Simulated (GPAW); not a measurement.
# CaS (honeycomb monolayer): G0W0 on several meshes in GPAW

How does the mesh move the gap of CaS (honeycomb monolayer)?

Method: LDA and many-body steps on it, plane waves, in GPAW 26.7.0.

## 1. Starting point

The cell holds 2 atoms: 1 Ca and 1 S. Cell: a = 4.487 Å, b = 4.487 Å, c = 11.400 Å, α = 90.0°, β = 90.0°, γ = 120.0°. Vacuum lies along c.

Coordinates:

```cif
data_structure
_symmetry_space_group_name_H-M 'P 1'
_symmetry_Int_Tables_number 1
_cell_length_a 4.4866
_cell_length_b 4.4866
_cell_length_c 11.4000
_cell_angle_alpha 90.000
_cell_angle_beta 90.000
_cell_angle_gamma 120.000
_cell_volume 198.73
loop_
_atom_site_label
_atom_site_type_symbol
_atom_site_fract_x
_atom_site_fract_y
_atom_site_fract_z
_atom_site_occupancy
Ca1 Ca 0.33333 0.66667 0.49958 1
S2 S 0.66667 0.33333 0.50043 1
```

The structure was relaxed with LDA. The runs that relaxed it are not among those shown.

## 2. Empty states on the mesh, 6×6×1 mesh, 332 bands

This step: GPAW 26.7.0; DFT, LDA, plane waves, PAW.

The sums over transitions need many empty states on a uniform mesh; this step solves for them.

Input file run.py:

```python
import json
import numpy as np
from gpaw.mpi import world
from gpaw import GPAW

calc = GPAW('gs.gpw').fixed_density(kpts={'size': (6, 6, 1), 'gamma': True},
    parallel={'domain': 1, 'band': 1},
    txt='nscf.txt')
calc.diagonalize_full_hamiltonian(nbands=332)
calc.write('full.gpw', mode='all')
res = {}
kpts = calc.get_ibz_k_points()
res['kpts'] = kpts
res['eigenvalues'] = [calc.get_eigenvalues(kpt=k) for k in range(len(kpts))]
res['n_electrons'] = calc.get_number_of_electrons()

if world.rank == 0:
    with open('result.json', 'w') as f:
        json.dump(res, f, default=lambda x: x.tolist())
```

Command:

```console
> mpirun -n 4 gpaw python run.py
```

Numbers of over 12 decimals in the logs are rounded to 6 here.

Output:

```text
Diagonalizing LCAO Hamiltonian
Converting LCAO to pw mode
convergence criteria:
- Maximum integral of absolute [eigenst]ate change: 4e-08 eV^2 / valence electron
maximum number of iterations: 100

SCF iterations
|iter     |     time |      energy | eigst |  dens |
|iter:   1|  |             | +2.11 |       |
|iter:   2|  |             | +0.69 |       |
|iter:   3|  |             | -0.14 |       |
[...]
|iter:  37|  |             | -7.18 |       |
|iter:  38|  |             | -7.37 |       |
|iter:  39|  |             | -7.54c|       |
SCF steps: 39
  __  _  _
 | _ |_)|_||  |
 |__||  | ||/\| - 26.7.0

Input parameters:
  mode=PW(ecut=450.000000),
  convergence={'density': 1e-06, 'bands': -3},
  gpts=array([24, 24, 56]),
  kpts=MonkhorstPack(size=(6, 6, 1), gamma=True),
  maxiter=100,
  nbands=15,
  occupations=Occupations(name='fermi-dirac', width=0.001, fixmagmom=False),
  parallel={'domain': 1, 'band': 1},
  xc=XC(name='LDA')
Matrix size: 4365x4365
# Writing to full.gpw (mode='all')
  [... matrices ...]

timing:  # [seconds]
  Total: 139.960  # ━━━━━━━━━━━━━━━━━━━━━━━━━━━━━━━━━━━━━━━━━━━━━━━━━━━━━━━━━
```

Wall time 2.5 min (4 MPI ranks of Arm Neoverse V1, shared host); peak memory 6.4 GiB; 9.9 min of CPU time.

Numbers from this step:

```yaml
gap: 3.263 eV
k_of_the_valence_top: 0.3333, 0.3333, 0
k_of_the_conduction_bottom: 0, 0, 0
least_direct_gap: 3.389 eV
k_points_computed: 7
lowest_point_of_the_top_converged_band_above_the_valence_top: 80.6297 eV
```

On this mesh the gap is 3.263 eV.

## 3. 6×6×1

Now the one-shot GW correction: screening in the RPA, then the self-energy of the levels asked for.

This step: G0W0 on LDA, plane waves, PAW.

Input file run.py:

```python
import json
import numpy as np
from gpaw.mpi import world
from gpaw.response.g0w0 import G0W0

gw = G0W0('full.gpw',
    filename='gw',
    kpts=[0, 4],
    bands=(6, 10),
    ecut=48,
    nbands=150,
    truncation='2D',
    integrate_gamma='sphere',
    q0_correction=True,
    frequencies={'type': 'nonlinear', 'domega0': 0.15, 'omega2': 15.0},
    eta=0.1,
    nblocksmax=True)
gw.calculate()
res = {mode: {k: v for k, v in r.items() if k != 'sigma_eskwn'}
       for mode, r in gw.all_results.items()}

if world.rank == 0:
    with open('result.json', 'w') as f:
        json.dump(res, f, default=lambda x: x.tolist())
```

Command:

```console
> mpirun -n 4 gpaw python run.py
```

Output:

```text
Using integrator: PointIntegrator
NonLinearFrequencyDescriptor(from 0.000 to 87.934 eV, 172 points)
Nonperiodic BCs:  [False False  True]
Using integrator: PointIntegrator
NonLinearFrequencyDescriptor(from 0.000 to 87.934 eV, 172 points)
Nonperiodic BCs:  [False False  True]
Applying analytical 2D correction to W:
    Evaluating Gamma point contribution to W on a 17x17x1 grid
  ___  _ _ _
 |   || | | |
 | | || | | |
 |__ ||_____|
 |___|

BZ k-points: Symmetries present (total): 6

  [... matrices ...]
36 k-points: 6 x 6 x 1 Monkhorst-Pack grid + [1/12,1/12,0.000000]
7 k-points in the irreducible part of the Brillouin zone
       k-points in crystal coordinates                weights
   0:     0.00000000    0.00000000    0.00000000          1/36
   1:     0.16666667    0.00000000    0.00000000          6/36
   2:     0.33333333   -0.16666667    0.00000000          6/36
   3:     0.33333333    0.00000000    0.00000000          6/36
   4:     0.33333333    0.33333333    0.00000000          2/36
   5:     0.50000000    0.33333333    0.00000000         12/36
   6:     0.50000000    0.50000000    0.00000000          3/36

Distributing spins, k-points and bands (1 x 2 x 4) over 1 process
Number of blocks: 4

Quasi particle states:
k-points (IBZ indices): [0, 4]
Band range: (6, 10)
  [... matrices ...]
Computational parameters:
Plane wave cut-off: 48 eV
Number of bands: 150
Coulomb cutoff: 2D
Broadening: 0.1 eV

fxc modes: GW
Kernel: RPA
Using full-frequency real axis integration
Summing all q:

Calculating screened Coulomb potential
2D Coulomb truncation
NonLinearFrequencyDescriptor(from 0.000 to 87.934 eV, 172 points)
Removing empty qpoint cache files...

Calculating chi0 body with:
    Ground state adapter containing:
    Number of spins: 1
    Number of kpoints: 36
    Number of irreducible kpoints: 7
    Number of completely occupied states: 8
    Number of partially occupied states: 8
    Occupied states memory: 3.9375 M / cpu

    Linear response parametrization:
    q_c: [1.3877787807814457e-17, 1.3877787807814457e-17, 0.0]
    Number of frequency points: 172
    Planewave cutoff: 48.0
    Number of bands: 150
    Number of planewaves: 151
    Broadening (eta): 0.1
    comm.size: 4
    kncomm.size: 1
    blockcomm.size: 4

    Memory estimate of potentially large arrays:
        chi0_wGG: 14.960373 M / cpu
Integrating chi0 body.

Symmetries of q_c:
    Direct symmetries (Uq -> q): 6
    Indirect symmetries (TUq -> q): 6
In total 12 allowed symmetries.

  [... matrices ...]
7 groups of equivalent kpoints. 80.555556% reduction.

Integral kind: spectral function
Integrating chi0 head and wings.

Symmetries of q_c:
    Direct symmetries (Uq -> q): 6
    Indirect symmetries (TUq -> q): 6
In total 12 allowed symmetries.

  [... matrices ...]
7 groups of equivalent kpoints. 80.555556% reduction.

Integral kind: spectral function wings

Calculating chi0 body with:
    Ground state adapter containing:
    Number of spins: 1
    Number of kpoints: 36
    Number of irreducible kpoints: 7
    Number of completely occupied states: 8
    Number of partially occupied states: 8
[... the further q-points ...]

Results:
f:      Occupation numbers
eps:     KS-eigenvalues [eV]
vxc:     KS vxc [eV]
exx:     Exact exchange [eV]
sigma:   Self-energies [eV]
dsigma:  Self-energy derivatives
Z:       Renormalization factors
qp:      QP-energies [eV]

k-point 0 (0): (0.000, 0.000, 0.000)                GW
band       f     eps     vxc     exx   sigma  dsigma       Z      qp
                                                                   GW
   6   1.000  -3.947 -14.662 -17.720   1.617  -0.325   0.754  -5.033
   7   1.000  -3.564 -12.280 -15.581   1.424  -0.312   0.762  -4.994
   8   0.000  -0.176  -6.018  -2.566  -2.005  -0.174   0.852   1.057
   9   0.000   1.892  -4.621  -2.233  -1.397  -0.170   0.854   2.739

k-point 1 (4): (0.333, 0.333, 0.000)                GW
band       f     eps     vxc     exx   sigma  dsigma       Z      qp
                                                                   GW
   6   1.000  -3.833 -13.857 -17.237   1.627  -0.303   0.768  -5.179
   7   1.000  -3.438 -13.133 -16.221   1.395  -0.290   0.775  -4.751
   8   0.000   0.660 -12.708  -6.946  -2.685  -0.238   0.808   3.146
   9   0.000   0.975 -11.123  -5.400  -2.776  -0.244   0.804   3.345
```

The job ended after 64 s (4 MPI ranks; peak memory 1.5 GiB).

Numbers from this step:

* G0W0 gap on the points computed: 5.807 eV
* least direct G0W0 gap on the computed points: 6.051 eV
* Z at the valence top: 0.7753
* Z at the conduction bottom: 0.8518
* starting gap on the mesh: 3.263 eV
* k of the valence top: 0.3333, 0.3333, 0
* k of the conduction bottom: 0, 0, 0

The gap on the mesh goes from 3.26 eV to 5.81 eV, a correction of +2.54 eV.

## 4. Empty states on the mesh, 3×3×1 mesh, 160 bands

This step: DFT, LDA, plane waves, PAW.

Input file run.py:

```python
import json
import numpy as np
from gpaw.mpi import world
from gpaw import GPAW

calc = GPAW('gs.gpw').fixed_density(kpts={'size': (3, 3, 1), 'gamma': True},
    nbands=186,
    convergence={'bands': 160},
    txt='nscf.txt')
calc.write('full.gpw', mode='all')
res = {}
kpts = calc.get_ibz_k_points()
res['kpts'] = kpts
res['eigenvalues'] = [calc.get_eigenvalues(kpt=k) for k in range(len(kpts))]
res['n_electrons'] = calc.get_number_of_electrons()

if world.rank == 0:
    with open('result.json', 'w') as f:
        json.dump(res, f, default=lambda x: x.tolist())
```

Command:

```console
> mpirun -n 4 gpaw python run.py
```

Output:

```text
Diagonalizing LCAO Hamiltonian
Converting LCAO to pw mode
convergence criteria:
- Maximum integral of absolute [eigenst]ate change: 4e-08 eV^2 / valence electron
maximum number of iterations: 100

SCF iterations
|iter     |     time |      energy | eigst |  dens |
|iter:   1|  |             | +4.42 |       |
|iter:   2|  |             | +3.14 |       |
|iter:   3|  |             | +1.97 |       |
[...]
|iter:  12|  |             | -6.67 |       |
|iter:  13|  |             | -7.19 |       |
|iter:  14|  |             | -7.66c|       |
SCF steps: 14
  __  _  _
 | _ |_)|_||  |
 |__||  | ||/\| - 26.7.0

Input parameters:
  mode=PW(ecut=450.000000),
  convergence={'bands': 160},
  gpts=array([24, 24, 56]),
  kpts=MonkhorstPack(size=(3, 3, 1), gamma=True),
  maxiter=100,
  nbands=186,
  occupations=Occupations(name='fermi-dirac', width=0.001, fixmagmom=False),
  parallel={},
  xc=XC(name='LDA')
# Writing to full.gpw (mode='all')
  [... matrices ...]

timing:  # [seconds]
  Total: 0.052  # ━━━━━━━━━━━━━━━━━━━━━━━━━━━━━━━━━━━━━━━━━━━━━━━━━━━━━━━━━━━
```

It took 23 s on 4 MPI ranks; peak memory 0.73 GiB.

This step gave:

| Item | Value |
| --- | --- |
| gap | 3.263 eV |
| k of the valence top | 0.3333, 0.3333, 0 |
| k of the conduction bottom | 0, 0, 0 |
| least direct gap | 3.389 eV |
| k points computed | 3 |
| lowest point of the top converged band, above the valence top | 48.19 eV |

On this mesh the gap is 3.263 eV.

## 5. 3×3×1

This step: G0W0 on LDA, plane waves, PAW.

Input file run.py:

```python
import json
import numpy as np
from gpaw.mpi import world
from gpaw.response.g0w0 import G0W0

gw = G0W0('full.gpw',
    filename='gw',
    kpts=[0, 2],
    bands=(6, 10),
    ecut=48,
    nbands=150,
    truncation='2D',
    integrate_gamma='sphere',
    q0_correction=True,
    frequencies={'type': 'nonlinear', 'domega0': 0.15, 'omega2': 15.0},
    eta=0.1,
    nblocksmax=True)
gw.calculate()
res = {mode: {k: v for k, v in r.items() if k != 'sigma_eskwn'}
       for mode, r in gw.all_results.items()}

if world.rank == 0:
    with open('result.json', 'w') as f:
        json.dump(res, f, default=lambda x: x.tolist())
```

Command:

```console
> mpirun -n 4 gpaw python run.py
```

Output:

```text
Using integrator: PointIntegrator
NonLinearFrequencyDescriptor(from 0.000 to 87.934 eV, 172 points)
Nonperiodic BCs:  [False False  True]
Using integrator: PointIntegrator
NonLinearFrequencyDescriptor(from 0.000 to 87.934 eV, 172 points)
Nonperiodic BCs:  [False False  True]
Applying analytical 2D correction to W:
    Evaluating Gamma point contribution to W on a 31x31x1 grid
  ___  _ _ _
 |   || | | |
 | | || | | |
 |__ ||_____|
 |___|

BZ k-points: Symmetries present (total): 6

  [... matrices ...]
9 k-points: 3 x 3 x 1 Monkhorst-Pack grid
3 k-points in the irreducible part of the Brillouin zone
       k-points in crystal coordinates                weights
   0:     0.00000000    0.00000000    0.00000000          1/9
   1:     0.33333333    0.00000000    0.00000000          6/9
   2:     0.33333333    0.33333333    0.00000000          2/9

Distributing spins, k-points and bands (1 x 2 x 4) over 1 process
Number of blocks: 4

Quasi particle states:
k-points (IBZ indices): [0, 2]
Band range: (6, 10)
  [... matrices ...]
Computational parameters:
Plane wave cut-off: 48 eV
Number of bands: 150
Coulomb cutoff: 2D
Broadening: 0.1 eV

fxc modes: GW
Kernel: RPA
Using full-frequency real axis integration
Summing all q:

Calculating screened Coulomb potential
2D Coulomb truncation
NonLinearFrequencyDescriptor(from 0.000 to 87.934 eV, 172 points)
Removing empty qpoint cache files...

Calculating chi0 body with:
    Ground state adapter containing:
    Number of spins: 1
    Number of kpoints: 9
    Number of irreducible kpoints: 3
    Number of completely occupied states: 8
    Number of partially occupied states: 8
    Occupied states memory: 3.9375 M / cpu

    Linear response parametrization:
    q_c: [0.0, 0.0, 0.0]
    Number of frequency points: 172
    Planewave cutoff: 48.0
    Number of bands: 150
    Number of planewaves: 151
    Broadening (eta): 0.1
    comm.size: 4
    kncomm.size: 1
    blockcomm.size: 4

    Memory estimate of potentially large arrays:
        chi0_wGG: 14.960373 M / cpu
Integrating chi0 body.

Symmetries of q_c:
    Direct symmetries (Uq -> q): 6
    Indirect symmetries (TUq -> q): 6
In total 12 allowed symmetries.

  [... matrices ...]
3 groups of equivalent kpoints. 66.666667% reduction.

Integral kind: spectral function
Integrating chi0 head and wings.

Symmetries of q_c:
    Direct symmetries (Uq -> q): 6
    Indirect symmetries (TUq -> q): 6
In total 12 allowed symmetries.

  [... matrices ...]
3 groups of equivalent kpoints. 66.666667% reduction.

Integral kind: spectral function wings

Calculating chi0 body with:
    Ground state adapter containing:
    Number of spins: 1
    Number of kpoints: 9
    Number of irreducible kpoints: 3
    Number of completely occupied states: 8
    Number of partially occupied states: 8
    Occupied states memory: 3.9375 M / cpu

[... the further q-points ...]

Results:
f:      Occupation numbers
eps:     KS-eigenvalues [eV]
vxc:     KS vxc [eV]
exx:     Exact exchange [eV]
sigma:   Self-energies [eV]
dsigma:  Self-energy derivatives
Z:       Renormalization factors
qp:      QP-energies [eV]

k-point 0 (0): (0.000, 0.000, 0.000)                GW
band       f     eps     vxc     exx   sigma  dsigma       Z      qp
                                                                   GW
   6   1.000  -3.947 -14.662 -17.748   1.552  -0.374   0.728  -5.063
   7   1.000  -3.564 -12.280 -15.580   1.340  -0.254   0.797  -5.127
   8   0.000  -0.176  -6.018  -2.549  -2.036  -0.176   0.850   1.042
[...]
k-point 1 (2): (0.333, 0.333, 0.000)                GW
band       f     eps     vxc     exx   sigma  dsigma       Z      qp
                                                                   GW
[...]
8   0.000   0.660 -12.708  -6.955  -2.602  -0.251   0.800   3.179
   9   0.000   0.975 -11.123  -5.397  -2.711  -0.253   0.798   3.381
```

The job ended after 16 s (4 MPI ranks; peak memory 1.4 GiB; 64 s of CPU time).

Numbers from this step:

```
G0W0 gap on the points computed              : 5.851 eV
least direct G0W0 gap on the computed points : 6.105 eV
Z at the valence top                         : 0.7789
Z at the conduction bottom                   : 0.8500
starting gap on the mesh                     : 3.263 eV
k of the valence top                         : 0.3333, 0.3333, 0
k of the conduction bottom                   : 0, 0, 0
```

Against G0W0 in GPAW (6×6×1 mesh, 150 bands, screening to 48 eV, full frequency, Hilbert transform), the gap moves by +0.044 eV.

## 6. The runs together

Times are wall times on 4 MPI ranks of Arm Neoverse V1, shared host, good to a factor of about two.

| run | mesh | bands | screening cutoff (eV) | DFT gap (eV) | gap on the mesh (eV) | direct (eV) | time |
| --- | --- | --- | --- | --- | --- | --- | --- |
| 6×6×1 | 6×6×1 | 150 | 48 | 3.263 | 5.807 | 6.051 | 64 s |
| 3×3×1 | 3×3×1 | 150 | 48 | 3.263 | 5.851 | 6.105 | 16 s |

## 7. Summary of results

- 6×6×1: 5.807 eV
- 3×3×1: 5.851 eV
- known limits: not at the basis limit

What this shows: 3×3×1: +0.044 eV against 6×6×1. Bands and cutoff are finite, so the gap is not at the basis limit. The miss can reach some tenths of an eV and take either sign; the mesh is an error of its own. These stock PAW sets were not made for GW. In the G0W0 runs levels were corrected at 2 k points alone, so a gap called «on the mesh» is the least over those, and an edge elsewhere would be missed.

[Paths, hosts, dates, memory and timing lines, banners, echoed tables and standing remarks are left out of the program output.]

[Logs are printed without paths, hosts, clocks, repeated set-up lines and the standing remarks that a program may print on its own settings, such as how far it seeks lower states.]

[Runs of the session that timed out or met a known fault of the program may be left out.]

[Hosts, paths, dates, database ids (printed as entryN), source tags and the programs' standing remarks are cut or masked in the printed files.]
